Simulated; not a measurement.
**Simulated STM of Rh(111)-(2x2)-Te, hcp site**

Aim: Tersoff-Hamann images and vacuum spectra of Rh(111)-(2x2)-Te, hcp site.

Main program and level: unnamed code; plane-wave DFT, PBE, built-in PAW, in the first sound run; inputs show where later runs differ.

Most raw output is cut from this account.

### Step 1. The starting structure

The cell holds 17 atoms: 16 Rh and 1 Te. Cell: a = 5.374 Å, b = 5.374 Å, c = 25.979 Å, α = 90.0°, β = 90.0°, γ = 60.0°. Vacuum lies along c.

### Step 2. Relaxing the slab

The structure is relaxed first, because levels and dipoles at a surface follow the positions of the outer atoms.

Input file input.yaml:

```yaml
crystal:
  lattice:
    - [5.374011537, 0.0, 0.0]
    - [2.6870057685, 4.6540305113, 0.0]
    - [0.0, 0.0, 25.9790693009]
  atoms:
    - { symbol: Rh, position: [0.0, 0.0, 0.3271864708] }
    - { symbol: Rh, position: [0.0, 0.5, 0.3271864708] }
    - { symbol: Rh, position: [0.5, 0.0, 0.3271864708] }
    - { symbol: Rh, position: [0.5, 0.5, 0.3271864708] }
    - { symbol: Rh, position: [0.16666667, 0.16666667, 0.4116364177] }
    - { symbol: Rh, position: [0.16666667, 0.66666667, 0.4116364177] }
    - { symbol: Rh, position: [0.66666667, 0.16666667, 0.4116364177] }
    - { symbol: Rh, position: [0.66666667, 0.66666667, 0.4116364177] }
    - { symbol: Rh, position: [0.33333333, 0.33333333, 0.4960863646] }
    - { symbol: Rh, position: [0.33333333, 0.83333333, 0.4960863646] }
    - { symbol: Rh, position: [0.83333333, 0.33333333, 0.4960863646] }
    - { symbol: Rh, position: [0.83333333, 0.83333333, 0.4960863646] }
    - { symbol: Rh, position: [0.0, 0.0, 0.5805363115] }
    - { symbol: Rh, position: [0.0, 0.5, 0.5805363115] }
    - { symbol: Rh, position: [0.5, 0.0, 0.5805363115] }
    - { symbol: Rh, position: [0.5, 0.5, 0.5805363115] }
    - { symbol: Te, position: [0.3333333333, 0.3333333333, 0.6728135292] }
kpoints:
  mp_grid: { grid: [6, 6, 1] }
hamiltonian:
  xc: pbe
scf:
  occupations: { method: fermi_dirac, width: 0.1 }
  convergence: { dr2_threshold: 1.0e-08 }
efield:
  axis: 3
  dipole_correction: true
  ramp_position: 0.97
  ramp_width: 0.06
relax:
  f_tol: 0.015
  max_steps: 90
  constraints: [{ sites: [0, 1, 2, 3, 4, 5, 6, 7] }]
output:
  write_potential: true
  write_density: true
  volumetric_format: npy
```

The run is started by

```bash
$ dft run input.yaml --threads 4 --pin off --max-ram 12288MiB --backend cpu --events-out ev --progress --plain --runs-dir out
```

Elapsed: 87 s, on 4 threads of Intel Xeon Platinum 8488C (Sapphire Rapids), shared host; peak memory 2.6 GiB; 5.6 min of CPU time.

The steps of the relaxation:

| step | energy less that of the first step (eV) | largest force component (eV/Å) |
| --- | --- | --- |
| 1 | 0.0000 | 2.6607 |
| 2 | -0.5051 | 1.1592 |
| 3 | -0.5588 | 0.9958 |
| 4 | -0.5914 | 0.0447 |
| 5 | -0.5918 | 0.0200 |
| 6 | -0.5919 | 0.0019 |

Forces are held to the 6 operations that the run works with; a distortion that breaks them can't arise in this run.

The atoms that moved most (Å):

| atom | dx | dy | dz | length |
| --- | --- | --- | --- | --- |
| Te17 | 0.000 | 0.000 | -0.316 | 0.316 |
| Rh14 | -0.029 | 0.017 | 0.055 | 0.065 |
| Rh16 | 0.029 | 0.017 | 0.055 | 0.065 |
| Rh15 | 0.000 | -0.034 | 0.055 | 0.065 |
| Rh13 | 0.000 | 0.000 | -0.038 | 0.038 |
| Rh12 | 0.004 | 0.002 | 0.010 | 0.011 |
| Rh11 | 0.000 | -0.004 | 0.010 | 0.011 |
| Rh10 | -0.004 | 0.002 | 0.010 | 0.011 |

The relaxed structure:

```cif
data_structure
_symmetry_space_group_name_H-M 'P 1'
_symmetry_Int_Tables_number 1
_cell_length_a 5.3740
_cell_length_b 5.3740
_cell_length_c 25.9791
_cell_angle_alpha 90.000
_cell_angle_beta 90.000
_cell_angle_gamma 60.000
_cell_volume 649.76
loop_
_atom_site_label
_atom_site_type_symbol
_atom_site_fract_x
_atom_site_fract_y
_atom_site_fract_z
_atom_site_occupancy
Rh1 Rh 0.00000 0.00000 0.32719 1
Rh2 Rh 0.00000 0.50000 0.32719 1
Rh3 Rh 0.50000 0.00000 0.32719 1
Rh4 Rh 0.50000 0.50000 0.32719 1
Rh5 Rh 0.16667 0.16667 0.41164 1
Rh6 Rh 0.16667 0.66667 0.41164 1
Rh7 Rh 0.66667 0.16667 0.41164 1
Rh8 Rh 0.66667 0.66667 0.41164 1
Rh9 Rh 0.33333 0.33333 0.49629 1
Rh10 Rh 0.33243 0.83379 0.49648 1
Rh11 Rh 0.83379 0.33243 0.49648 1
Rh12 Rh 0.83379 0.83379 0.49648 1
Rh13 Rh 0.00000 0.00000 0.57906 1
Rh14 Rh 0.99273 0.50363 0.58265 1
Rh15 Rh 0.50363 0.99273 0.58265 1
Rh16 Rh 0.50363 0.50363 0.58265 1
Te17 Te 0.33333 0.33333 0.66064 1
```

Numbers from this step:

```yaml
energy_at_zero_smearing: -109421.9003 eV
work_function_upper_face: 4.402 eV
work_function_lower_face: 5.162 eV
dipole_along_the_normal: 0.1050 e·Å
step_between_the_vacuum_levels: -0.7600 eV
```

The relaxation took 6 steps and lowered the energy by 0.59 eV; the largest force on the free atoms ends at 0.0019 eV/Å.

The work function of the upper face is 4.40 eV.

### Step 3. Band densities for the images

This step: plane-wave DFT, PBE, built-in PAW; Tersoff-Hamann images.

In the Tersoff-Hamann model the current follows the density of the states between the Fermi level and the bias, at the tip's place. That density is a faint tail, so the mesh is dense, empty bands are added and converged tightly, and narrow windows give the spectrum.

Input file input.yaml:

```yaml
crystal:
  lattice:
    - [5.374011537, 0.0, 0.0]
    - [2.6870057685, 4.6540305113, 0.0]
    - [0.0, 0.0, 25.9790693009]
  atoms:
    - { symbol: Rh, position: [0.0, 0.0, 0.3271864708] }
    - { symbol: Rh, position: [0.0, 0.5, 0.3271864708] }
    - { symbol: Rh, position: [0.5, 0.0, 0.3271864708] }
    - { symbol: Rh, position: [0.5, 0.5, 0.3271864708] }
    - { symbol: Rh, position: [0.1666666667, 0.1666666667, 0.4116364177] }
    - { symbol: Rh, position: [0.1666666667, 0.6666666667, 0.4116364177] }
    - { symbol: Rh, position: [0.6666666667, 0.1666666667, 0.4116364177] }
    - { symbol: Rh, position: [0.6666666667, 0.6666666667, 0.4116364177] }
    - { symbol: Rh, position: [0.3333333333, 0.3333333333, 0.4962928378] }
    - { symbol: Rh, position: [0.3324291488, 0.8337854256, 0.4964849629] }
    - { symbol: Rh, position: [0.8337854256, 0.3324291488, 0.4964849629] }
    - { symbol: Rh, position: [0.8337854256, 0.8337854256, 0.4964849629] }
    - { symbol: Rh, position: [0.0, 0.0, 0.5790561892] }
    - { symbol: Rh, position: [-0.0072667123, 0.5036333562, 0.5826506006] }
    - { symbol: Rh, position: [0.5036333562, -0.0072667123, 0.5826506006] }
    - { symbol: Rh, position: [0.5036333562, 0.5036333562, 0.5826506006] }
    - { symbol: Te, position: [0.3333333333, 0.3333333333, 0.6606396578] }
kpoints:
  mp_grid: { grid: [12, 12, 1] }
hamiltonian:
  xc: pbe
scf:
  occupations: { method: fermi_dirac, width: 0.05 }
  convergence: { dr2_threshold: 1.0e-09 }
  n_extra_bands: 33
efield:
  axis: 3
  dipole_correction: true
  ramp_position: 0.97
  ramp_width: 0.06
output:
  band_densities:
    - { e_range: [-0.2, 0] }
    - { e_range: [-0.7, 0] }
    - { e_range: [-1.5, 0] }
    - { e_range: [0, 0.2] }
    - { e_range: [0, 0.7] }
    - { e_range: [0, 1.5] }
    - { e_range: [-2.0, -1.8] }
    - { e_range: [-1.8, -1.6] }
    - { e_range: [-1.6, -1.4] }
    - { e_range: [-1.4, -1.2] }
    - { e_range: [-1.2, -1.0] }
    - { e_range: [-1.0, -0.8] }
    - { e_range: [-0.8, -0.6] }
    - { e_range: [-0.6, -0.4] }
    - { e_range: [-0.4, -0.2] }
    - { e_range: [0.2, 0.4] }
    - { e_range: [0.4, 0.6] }
    - { e_range: [0.6, 0.8] }
    - { e_range: [0.8, 1.0] }
    - { e_range: [1.0, 1.2] }
    - { e_range: [1.2, 1.4] }
    - { e_range: [1.4, 1.6] }
    - { e_range: [1.6, 1.8] }
    - { e_range: [1.8, 2.0] }
  band_residual_tolerance: 0.0001
  dos: { projected: true, e_range: [-5, 4] }
  write_potential: true
  write_density: true
  volumetric_format: npy
```

Elapsed: 94 s, on 4 threads; peak memory 3.7 GiB.

Numbers from this step:

```
energy at zero smearing        : -109421.8917 eV
work function, upper face      : 4.395 eV
dipole along the normal        : 0.1061 e·Å
decay constant at -0.2 V       : 1.205 Å⁻¹
decay constant at -0.7 V       : 1.229 Å⁻¹
decay constant at -1.5 V       : 1.256 Å⁻¹
decay constant at +0.2 V       : 1.193 Å⁻¹
decay constant at +0.7 V       : 1.133 Å⁻¹
decay constant at +1.5 V       : 1.054 Å⁻¹
step between the vacuum levels : -0.7673 eV
```

Tip height over the top atom over a1 and a2. Constant current at the density 7.152e-05 e/Å^3, sample bias +0.7 V.

Values in Å, 12 rows by 16 columns, each cell a mean:
```
2.66 2.66 2.68 2.72 2.77 2.82 2.86 2.89 2.91 2.91 2.89 2.86 2.82 2.77 2.72 2.68
2.75 2.76 2.76 2.75 2.74 2.73 2.73 2.73 2.74 2.74 2.74 2.73 2.72 2.72 2.73 2.74
2.88 2.91 2.92 2.91 2.87 2.81 2.75 2.67 2.60 2.55 2.54 2.56 2.61 2.68 2.75 2.82
2.97 3.02 3.05 3.04 3.02 2.96 2.89 2.78 2.65 2.54 2.46 2.47 2.54 2.66 2.78 2.88
3.04 3.11 3.16 3.17 3.17 3.13 3.07 2.99 2.85 2.71 2.58 2.50 2.53 2.65 2.80 2.93
3.07 3.15 3.21 3.24 3.25 3.23 3.19 3.12 3.01 2.88 2.74 2.62 2.58 2.66 2.80 2.94
3.05 3.15 3.23 3.27 3.30 3.30 3.28 3.23 3.15 3.05 2.93 2.79 2.69 2.69 2.78 2.91
3.01 3.12 3.21 3.27 3.30 3.32 3.31 3.28 3.22 3.14 3.03 2.91 2.79 2.72 2.76 2.87
2.92 3.04 3.14 3.22 3.27 3.30 3.31 3.30 3.26 3.20 3.11 3.00 2.88 2.77 2.73 2.79
2.81 2.93 3.05 3.14 3.20 3.25 3.27 3.27 3.25 3.20 3.13 3.04 2.92 2.80 2.72 2.72
2.69 2.78 2.89 2.99 3.07 3.13 3.17 3.19 3.18 3.15 3.10 3.03 2.93 2.82 2.72 2.66
2.63 2.68 2.76 2.85 2.93 3.00 3.05 3.08 3.09 3.07 3.03 2.98 2.90 2.81 2.72 2.65
```
Columns: a1 from 0 to 0.944; rows upwards: a2 from 0 to 0.944.

Tip height over the top atom over a1 and a2. Constant current at the density 2.557e-04 e/Å^3, sample bias +1.5 V.

Ten even steps from '_' (2.26 Å) to '@' (3.38 Å):
```
::::::----==++++********++++==----::
::::::--------==============--------
--====------------------------------
==++++++====----::::......::::----==
++********++++==--::..____..::--==++
****######****++==--..______..--==++
**##%%%%%%%%##****==--..____..--==**
####%%%%%%%%%%####**==--......--==**
##%%%%@@@@@@@@%%%%##**==--::::--==**
##%%%%@@@@@@@@@@%%%%##**==--::--==**
**##%%@@@@@@@@@@@@%%##**++==----==++
**##%%@@@@@@@@@@@@@@%%##**++------++
++**%%%%@@@@@@@@@@@@%%%%**++==----==
==**##%%%%@@@@@@@@@@%%%%##**==------
--++**##%%%%@@@@@@@@%%%%##**++------
::==++**##%%%%%%%%%%%%%%##**++==::::
::::==++****####%%%%####****++==::::
..::::--==++****######****++==--::::
```
Columns: a1 from 0 to 0.944; rows upwards: a2 from 0 to 0.944.

Tip height over the top atom over a1 and a2. Constant current at the density 3.785e-06 e/Å^3, sample bias +1.5 V.

Ten even steps from '_' (4.82 Å) to '@' (5.20 Å):
```
____....::::----========----::::....
..........::::::::::--::::::::::....
::::::::::::....................::::
----------::::......______......::::
--========----::....________....::--
==++++++++++==--::..__________..::--
++****####****++==::..________..::==
++**####%%####**++==--..______..--==
++**##%%%%%%%%##**++==::........::==
++**%%%%@@@@@@%%%%**++==::......::==
++**##%%@@@@@@@@%%##**++--::....::--
==**##%%@@@@@@@@@@%%##**==--::..::--
--++**##%%@@@@@@@@%%##**++--::::::::
--==++##%%%%@@@@@@%%%%##++==--::..::
::--==++####%%%%%%%%####++==--::....
..::--==++**####%%####**++==--::....
__..::--==++************++==--::..__
____..::----==++++++++++==----::..__
```
Columns: a1 from 0 to 0.944; rows upwards: a2 from 0 to 0.944.

Tip height over the top atom over a1 and a2. Constant current at the density 9.065e-05 e/Å^3, sample bias -1.5 V.

Ten even steps from '_' (2.29 Å) to '@' (3.41 Å):
```
______..::--==++++++++++++==--::..__
..........::----==========----::....
::::::::::::::::::::----::::::::::::
--======------::::..........::::----
==++++++++====--::....____....::--==
++**********++++==::..______..::==++
**############**++==--..____..--==++
**##%%%%%%%%%%##**++==--......--==++
**##%%%%@@@@%%%%##**++==::....::==++
**##%%@@@@@@@@@@%%##**++==::::::==++
**##%%@@@@@@@@@@@@%%##**++--::::--++
++##%%%%@@@@@@@@@@%%%%##++==--::--==
==**##%%@@@@@@@@@@@@%%##**==--::::--
--++**##%%@@@@@@@@@@%%##**++--::..::
::==++**##%%%%@@@@%%%%##**++==::....
..::==++**##%%%%%%%%%%##**++==::..__
__..::==++**############**++==::..__
____..::--==++**********++==--::..__
```
Columns: a1 from 0 to 0.944; rows upwards: a2 from 0 to 0.944.

Density over a1 and a2. Constant height 5 Å over the top atom, sample bias -1.5 V.

Ten even steps from '0' (0.36 × 1e-6 e/Å³) to '9' (1.14 × 1e-6 e/Å³):
```
000001122222211000
000000111111111000
000000001111110000
111111100000000011
222222111000000111
233433221100000112
345555432110000112
355666553211000112
456788765421100112
356889886532110112
356899998653210012
245789998754211011
235689999865321001
123568898865321000
012456788765421000
001235566655321000
000123455554321000
000012233433221000
```
Columns: a1 from 0 to 0.944; rows upwards: a2 from 0 to 0.944.

Table of local density of states 4 A over the top atom by energy, zero at the Fermi level; values in e/(Å³ eV):

| energy (eV) | mean over the cell | over Te (atom 17) | over Rh (atom 13) |
| --- | --- | --- | --- |
| -1.90 | 3.1e-6 | 8.2e-6 | 1.2e-6 |
| -1.70 | 3.6e-6 | 1.0e-5 | 1.2e-6 |
| -1.50 | 3.0e-6 | 7.3e-6 | 1.3e-6 |
| -1.30 | 3.5e-6 | 8.7e-6 | 1.6e-6 |
| -1.10 | 6.0e-6 | 1.3e-5 | 3.5e-6 |
| -0.90 | 4.4e-6 | 1.2e-5 | 1.1e-6 |
| -0.70 | 4.9e-6 | 1.3e-5 | 1.8e-6 |
| -0.50 | 3.9e-6 | 9.2e-6 | 1.7e-6 |
| -0.30 | 7.5e-6 | 1.8e-5 | 3.1e-6 |
| -0.10 | 5.3e-6 | 1.1e-5 | 2.9e-6 |
| 0.10 | 7.4e-6 | 1.7e-5 | 4.8e-6 |
| 0.30 | 6.4e-6 | 1.2e-5 | 4.0e-6 |
| 0.50 | 1.4e-5 | 2.2e-5 | 1.0e-5 |
| 0.70 | 3.0e-5 | 5.1e-5 | 2.1e-5 |
| 0.90 | 2.9e-5 | 5.1e-5 | 1.7e-5 |
| 1.10 | 2.1e-5 | 3.3e-5 | 1.4e-5 |
| 1.30 | 2.0e-5 | 4.2e-5 | 1.2e-5 |
| 1.50 | 2.8e-5 | 6.9e-5 | 1.1e-5 |
| 1.70 | 3.4e-5 | 7.5e-5 | 1.6e-5 |
| 1.90 | 4.5e-5 | 8.8e-5 | 2.7e-5 |

States from 0 to 1.5 eV. The planar mean of the window's density by height over the top atom:

| height over the top atom (Å) | planar mean of the window's density (e/Å³) |
| --- | --- |
| 1.50 | 0.00582 |
| 1.75 | 0.00351 |
| 2.00 | 0.00209 |
| 2.25 | 0.00124 |
| 2.50 | 7.3e-4 |
| 2.75 | 4.3e-4 |
| 3.00 | 2.6e-4 |
| 3.25 | 1.5e-4 |
| 3.50 | 8.9e-5 |
| 3.75 | 5.2e-5 |
| 4.00 | 3.1e-5 |
| 4.25 | 1.8e-5 |
| 4.50 | 1.1e-5 |
| 4.75 | 6.4e-6 |
| 5.00 | 3.8e-6 |
| 5.25 | 2.2e-6 |
| 5.50 | 1.3e-6 |
| 5.75 | 8.0e-7 |
| 6.00 | 4.8e-7 |
| 6.25 | 2.9e-7 |
| 6.50 | 1.7e-7 |
| 6.75 | 1.1e-7 |
| 7.00 | 6.4e-8 |

Projected DOS per atom over height of the atomic layer and energy from the Fermi level. Layers: Rh4 Rh4 Rh4 Rh4 Te from below.

Values in states/eV, 22 rows by 5 columns, each cell a mean:
```
0.19 0.18 0.18 0.23 0.18
0.18 0.17 0.16 0.20 0.16
0.22 0.20 0.19 0.21 0.21
0.28 0.24 0.20 0.27 0.31
0.25 0.21 0.20 0.25 0.33
0.27 0.22 0.20 0.22 0.33
0.24 0.17 0.21 0.21 0.33
0.81 0.62 0.77 1.15 1.46
1.72 2.04 1.93 1.42 0.73
1.85 1.61 1.47 1.33 0.40
1.76 1.26 1.14 1.61 0.55
2.07 1.39 1.35 1.84 0.44
1.59 1.12 1.22 1.36 0.58
1.98 1.35 1.52 1.69 0.64
1.89 0.98 1.10 1.59 0.73
2.22 1.55 1.63 1.71 0.74
2.18 2.23 2.18 2.26 1.05
1.37 1.59 1.59 1.60 1.20
0.94 1.08 1.16 1.28 1.18
1.23 1.21 1.26 1.30 0.93
1.43 1.46 1.27 1.63 0.80
1.37 1.73 1.56 1.26 0.47
```
Columns: height of the atomic layer (Å) from 8.5 to 17.2; rows upwards: energy from the Fermi level (eV) from -4.97 to 3.92.

Band density in the ca plane at fractional y = 0.332, with atoms of Rh and Te within 0.2 Å of it.

Ten steps, logarithmic in the rise over the least value, from '0' (0.00 Å⁻³) to '9' (0.14 Å⁻³), each cell a mean:
```
44431244322477763233332111000000000000000000
32211122112589974212221110000000000000000000
32211122112589974212221110000000000000000000
44331234322478763233332111000000000000000000
56542356642245542355553211110000000000000000
67753356753122321356653223221000000000000000
66653356642345542355553233332100000000000000
44432244322578863233432233332100000000000000
22221122112589973112211222222100000000000000
22221122112589973112211223222100000000000000
34432233322588873133332233332100000000000000
56653355542355542345553234332100000000000000
67753356753122321356653223321000000000000000
66642356642234432355553222110000000000000000
```
Columns run along c (16.0 Å, from fractional 0.31 to 0.93 of the cell), rows up along a (5.4 Å). Atoms in or near the plane, at fractional coordinates: Rh at (0.50, 0.33), Rh at (0.50, 0.83), Te at (0.66, 0.33).

Band density in the ca plane at fractional y = 0.332, with atoms of Rh and Te within 0.2 Å of it.

Ten steps, logarithmic in the rise over the least value, from '0' (0.00 Å⁻³) to '9' (0.48 Å⁻³), each cell a mean:
```
44432244332578863234443211000000000000000000
32221122212689974222222110000000000000000000
32221122212689974222222110000000000000000000
44432234332588874233443211000000000000000000
66543356643355542355554221110000000000000000
77653356753233322466664333221000000000000000
66643356653345532355653333332100000000000000
44432244433578863233432233333110000000000000
33221122212589973112211222233210000000000000
32221122112589973112211223233210000000000000
44432234333578863233432233333210000000000000
66643356543355542355553333332100000000000000
77653356753223322466654333321100000000000000
66653356653345542456654222110000000000000000
```
Columns run along c (16.0 Å, from fractional 0.31 to 0.93 of the cell), rows up along a (5.4 Å). Atoms in or near the plane, at fractional coordinates: Rh at (0.50, 0.33), Rh at (0.50, 0.83), Te at (0.66, 0.33).

Band density in the ca plane at fractional y = 0.332, with atoms of Rh and Te within 0.2 Å of it.

Ten steps, logarithmic in the rise over the least value, from '0' (0.0 Å⁻³) to '9' (1.0 Å⁻³), each cell a mean:
```
44432244433578864344443211000000000000000000
33321122223689974223332210000000000000000000
33321122223689974223332110000000000000000000
44432244333588874334443211000000000000000000
66643356643355543456654321110000000000000000
77653356753233322466654333221000000000000000
66653356653345542455653333332100000000000000
44432244433578863334432333333210000000000000
33321122223689974222212223233210000000000000
33321122223689974222212223233210000000000000
44432244333588873233432333333210000000000000
66643356643455543355543334332100000000000000
77653356753233322466654333321100000000000000
66653356653345542456654322110000000000000000
```
Columns run along c (16.0 Å, from fractional 0.31 to 0.93 of the cell), rows up along a (5.4 Å). Atoms in or near the plane, at fractional coordinates: Rh at (0.50, 0.33), Rh at (0.50, 0.83), Te at (0.66, 0.33).

By hand: a state at energy E under a flat barrier decays with κ = 0.512 √(barrier in eV) Å⁻¹. For the window at +0.2 V the mean barrier is 4.39 − (+0.10) = 4.29 eV, so κ = 1.06 Å⁻¹ for states at the zone centre; the fit gives 1.19 Å⁻¹. It is larger, as for states with momentum along the surface, which decay faster.

Over the biases and setpoints the corrugation runs from 0.31 to 1.4 Å.

(Continued in part 2 of 2.)

[Logs are printed without paths, hosts, clocks, repeated set-up lines and the standing remarks that a program may print on its own settings, such as how far it seeks lower states.]

[Hosts, paths, dates, database ids (printed as entryN), source tags and the programs' standing remarks are cut or masked in the printed files.]
